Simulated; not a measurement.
## H-capped C nanocrystal (octahedron) (34 atoms) in motion

Aim: follow H-capped C nanocrystal (octahedron) (34 atoms) for a short time with forces from DFT, then look at structure and electrons in the last frame.

Calculated with an electronic-structure code; Kohn-Sham DFT, RPBE+D4, PAW (set soft_2), plane waves.

## Step 1: The starting structure

The cell holds 34 atoms: 14 C and 20 H. Cell: a = 15.717 Å, b = 15.717 Å, c = 15.717 Å, α = 90.0°, β = 90.0°, γ = 90.0°. It derives from C (diamond-structure). Octahedron of size parameter 4.7 Å cut from diamond-structure C (a = 3.567 Å), atoms with fewer than two neighbours dropped, broken bonds capped with H, 10 Å of vacuum; minimised with a classical potential. Regions: crystal, 14 atoms (14 C); hydrogen, 20 atoms (20 H). Vacuum lies along a, b and c.

## Step 2: Single point at the start

A single point comes first, to see the forces before anything moves.

File input.yaml:

```yaml
crystal:
  lattice:
    - [15.71737, 0.0, 0.0]
    - [0.0, 15.71737, 0.0]
    - [0.0, 0.0, 15.71737]
  atoms:
    - { symbol: C, position: [0.41477, 0.41477, 0.41477] }
    - { symbol: C, position: [0.3579, 0.47138, 0.47138] }
    - { symbol: C, position: [0.41468, 0.5281, 0.5281] }
    - { symbol: C, position: [0.47138, 0.3579, 0.47138] }
    - { symbol: C, position: [0.5281, 0.41468, 0.5281] }
    - { symbol: C, position: [0.47138, 0.47138, 0.3579] }
    - { symbol: C, position: [0.5281, 0.5281, 0.41468] }
    - { symbol: C, position: [0.4719, 0.4719, 0.58532] }
    - { symbol: C, position: [0.52862, 0.52862, 0.6421] }
    - { symbol: C, position: [0.4719, 0.58532, 0.4719] }
    - { symbol: C, position: [0.52862, 0.6421, 0.52862] }
    - { symbol: C, position: [0.58532, 0.4719, 0.4719] }
    - { symbol: C, position: [0.6421, 0.52862, 0.52862] }
    - { symbol: C, position: [0.58523, 0.58523, 0.58523] }
    - { symbol: H, position: [0.37479, 0.37479, 0.37479] }
    - { symbol: H, position: [0.31666, 0.43195, 0.51079] }
    - { symbol: H, position: [0.31666, 0.51079, 0.43195] }
    - { symbol: H, position: [0.37414, 0.56782, 0.56782] }
    - { symbol: H, position: [0.51079, 0.31666, 0.43195] }
    - { symbol: H, position: [0.43195, 0.31666, 0.51079] }
    - { symbol: H, position: [0.56782, 0.37414, 0.56782] }
    - { symbol: H, position: [0.43195, 0.51079, 0.31666] }
    - { symbol: H, position: [0.51079, 0.43195, 0.31666] }
    - { symbol: H, position: [0.56782, 0.56782, 0.37414] }
    - { symbol: H, position: [0.43218, 0.43218, 0.62586] }
    - { symbol: H, position: [0.56805, 0.48921, 0.68334] }
    - { symbol: H, position: [0.48921, 0.56805, 0.68334] }
    - { symbol: H, position: [0.43218, 0.62586, 0.43218] }
    - { symbol: H, position: [0.48921, 0.68334, 0.56805] }
    - { symbol: H, position: [0.56805, 0.68334, 0.48921] }
    - { symbol: H, position: [0.62586, 0.43218, 0.43218] }
    - { symbol: H, position: [0.68334, 0.48921, 0.56805] }
    - { symbol: H, position: [0.68334, 0.56805, 0.48921] }
    - { symbol: H, position: [0.62521, 0.62521, 0.62521] }
kpoints:
  mp_grid: { grid: [1, 1, 1] }
hamiltonian:
  xc: rpbe
  dispersion: d4
scf:
  occupations: { method: gaussian, width: 0.05 }
output:
  forces: true
```

Started as:

```sh
$ dft run input.yaml --threads 4 --pin off --max-ram 8192MiB --backend cpu --events-out ev --progress --plain --runs-dir out
```

Numbers of over 12 decimals in the logs are rounded to 6 here.

Log:

```text
Engine: dft, aarch64-unknown-linux-gnu
Pseudopotentials: kind: paw
Pseudopotential: C, paw, valence charge 4, recommended cutoff 420 eV (normal), C.paw
Pseudopotential: H, paw, valence charge 1, recommended cutoff 420 eV (normal), H.paw
Functional definition: RPBE
  parameter kappa = 0.804
  parameter beta = 0.066725
  exchange = rpbe_x(kappa = kappa, mu = beta*pi^2/3)
  correlation = pbe_c(beta = beta)
Crystal: 34 atoms, lattice volume = 3882.752 Å³
Basis set: ecut = 420 eV, 75925 PW (Γ), exchange–correlation on 216×216×216 points (8 copies of the dense FFT grid, shifted against one another)
Bands: 72, of which v1, the nominal top of the filled ones, is band 38 counted from 1 (37 counted from 0)
Symmetry: 12 space group operations
Space group: R-3m (ITA 166), of the structure as read, at distance tolerance 1.6e-4 Å
k-points: 1
Non-local potential: C, projectors of the file, l = 0: 2, l = 1: 2, l = 2: 1
Non-local potential: H, projectors of the file, l = 0: 2, l = 1: 1
PAW form: soft (Blöchl's): semilocal exchange-correlation on the pseudo side does not see the compensation charge
PAW frozen core: C, regenerated for the run's functional, and the local potential with it (the file was generated under x = pbe(κ = 0.804, μ = 0.219515), c = pbe(β = 0.066725))
PAW one-centre angular grid: C, 110 points (default); XC on 64 Gauss nodes
PAW one-centre angular grid: H, 110 points (default); XC on 64 Gauss nodes
Initial density: superposition of atomic densities (neutral atoms: chi_scale 0, normalization atom), corrected by the library's trained network
Initial wavefunctions: pseudopotential atomic-orbital guess
Functional: x = rpbe, c = pbe(β = 0.066725)
SCF iter   1: F=—  HF=-3860.460312 eV  |F-HF|=—  |Δ(HF+E_count)|=         —  Δρ=2.14e-3  dr2=3.82e-1  ethr=1.77e-3  ⟨swp⟩=11.0  Hψ=498  notcnv=0  defer=14
preconditioner: auto → Resta (q_TF=auto, 1.416 Å⁻¹)  ε∞=1.2  [insulator: Δε(μ)=5.541 eV  Ē_g=12.631 eV  σ=0.050 eV  W_gap=1.00  n_scr=178 (ndim 8)  ℏωp=5.1 eV  f_vac=0.873  D(μ)=0.00/eV (n_scr^D=0)  ε∞_Penn≈1.2  vacuum switching on, ρ_ref=1.2e-2 e/Å³]
SCF iter   2: F=—  HF=-3860.319371 eV  |F-HF|=—  |Δ(HF+E_count)|=   1.41e-1  Δρ=1.33e-3  dr2=7.47e-2  ethr=5.03e-4  ⟨swp⟩=3.0  Hψ=116  notcnv=0  defer=30
SCF iter   3: F=—  HF=-3860.302584 eV  |F-HF|=—  |Δ(HF+E_count)|=   1.68e-2  Δρ=3.34e-4  dr2=1.35e-2  ethr=9.82e-5  ⟨swp⟩=2.0  Hψ=75  notcnv=0  defer=1
automatic band count: iteration 3 solves 43 bands in place of 72: the levels show a gap, and the empty bands left out lie too high to hold charge; the band table lists the bands solved (type scf.n_extra_bands for more)
SCF iter   4: F=—  HF=-3860.305831 eV  |F-HF|=—  |Δ(HF+E_count)|=   3.25e-3  Δρ=9.62e-5  dr2=2.69e-4  ethr=1.78e-5  ⟨swp⟩=3.0  Hψ=76  notcnv=0  defer=1
SCF iter   5: F=—  HF=-3860.306590 eV  |F-HF|=—  |Δ(HF+E_count)|=   7.59e-4  Δρ=2.25e-5  dr2=2.59e-5  ethr=3.54e-7  ⟨swp⟩=2.0  Hψ=84  notcnv=0  defer=1
SCF iter   6: F=—  HF=-3860.307206 eV  |F-HF|=—  |Δ(HF+E_count)|=   6.16e-4  Δρ=7.91e-6  dr2=2.18e-6  ethr=3.40e-8  ⟨swp⟩=2.0  Hψ=80  notcnv=0  defer=1
SCF iter   7: F=—  HF=-3860.307206 eV  |F-HF|=—  |Δ(HF+E_count)|=   1.90e-7  Δρ=2.03e-6  dr2=1.06e-7  ethr=2.87e-9  ⟨swp⟩=2.0  Hψ=80  notcnv=0  defer=1
SCF iter   8: F=-3860.307206 eV  HF=-3860.307206 eV  |F-HF|=4.96e-8  |Δ(HF+E_count)|=   1.76e-7  Δρ=6.64e-7  dr2=8.04e-9  ethr=1.32e-10  ⟨swp⟩=4.0  Hψ=152  notcnv=0
SCF 1 converged in 8 iterations: F = -3860.307206 eV  dr2 = 8.04e-9
  greatest PAW one-centre occupation: 0.657 electrons in one spin orbital (limit 2), on the C atom at site 12 (counted from 0), in its partial waves of l = 0
SCF converged after 8 iterations
Free energy (F): -3860.307206 eV
Harris-Foulkes:  -3860.307206 eV  (|F-HF|=4.96e-8)
Internal energy: -3860.307206 eV  (E = F + TS)
E sigma→0 (E₀):  -3860.307206 eV
Fermi energy:    -3.011970 eV
--- Per-component energies (eV) ---
  E_band       = -848.810976
  E_kinetic    = 1566.227604
  E_local      = -20248.254875  (includes V_loc(G=0)·N_el)
  E_nonlocal   = 401.969695
  E_hartree    = 9306.089191
  E_xc         = -864.936093
  E_vxc        = -1077.782263  (∫ρ·V_xc dr)
  E_paw        = -1417.781692  (= ΣΔE_a)
  E_vpaw       = -103.121506  (= ΣTr[D̂ρ^β])
  E_aug_tail   = -0.028021  (compensation charges beyond the density's cutoff)
  E_ewald      = 7401.170657
  E_disp       = -4.556270  (pairwise vdW)
  E_core_change = -0.207402  (= ΣΔE_core)
  E_smearing   = -0.000000  (= −TS)
  E_closure    = -0.000000  (closes the sum)
  Σ components = -3860.307206   (vs F -3860.307206, Δ=0.00e0)
--- Forces (eV/Å), atoms counted from 1 ---
  atom   1  C      0.17382094     0.17382094     0.17382094
  atom   2  C      0.67796301     0.00812988     0.00812988
  atom   3  C      0.15899705    -0.46510378    -0.46510378
  atom   4  C      0.00812988     0.67796301     0.00812988
  atom   5  C     -0.46510378     0.15899705    -0.46510378
  atom   6  C      0.00812988     0.00812988     0.67796301
  atom   7  C     -0.46510378    -0.46510378     0.15899705
  atom   8  C      0.46510378     0.46510378    -0.15899705
  atom   9  C     -0.00812988    -0.00812988    -0.67796301
  atom  10  C      0.46510378    -0.15899705     0.46510378
  atom  11  C     -0.00812988    -0.67796301    -0.00812988
  atom  12  C     -0.15899705     0.46510378     0.46510378
  atom  13  C     -0.67796301    -0.00812988    -0.00812988
  atom  14  C     -0.17382094    -0.17382094    -0.17382094
[...]
atom  33  H      0.19344578     0.23235589    -0.23637018
  atom  34  H      0.24559639     0.24559639     0.24559639
  max |Σ_I F_I| component: 4.16e-16 eV/Å
```

It took 5.7 s on 4 threads of Arm Neoverse V2, shared host; peak memory 1.8 GiB; 21 s of CPU time.

The column dr2 measures how far the density is from self-consistency, as an energy; F and HF (Harris–Foulkes) agree once it is small.

The run gave:

```yaml
free_energy: -3860.3072 eV
free_energy_per_atom: -113.5384 eV/atom
scf_cycles: 8
r_m_s_force_component: 0.2967 eV/Å
longest_force: 0.6781 eV/Å
fermi_energy: -3.012 eV
```

The r.m.s. force component of 0.30 eV/Å sets the starting point.

Length of the force by element:

```csv
element,coordination,atoms,mean length of the force (eV/Å),spread,least,most
C,all,14,0.624,0.132,0.301,0.678
H,all,20,0.405,0.0262,0.384,0.440
```

(Part 1 of 3 ends here.)

[Logs are printed without paths, hosts, clocks, repeated set-up lines and the standing remarks that a program may print on its own settings, such as how far it seeks lower states.]

[Hosts, paths, dates, database ids (printed as entryN), source tags and the programs' standing remarks are cut or masked in the printed files.]
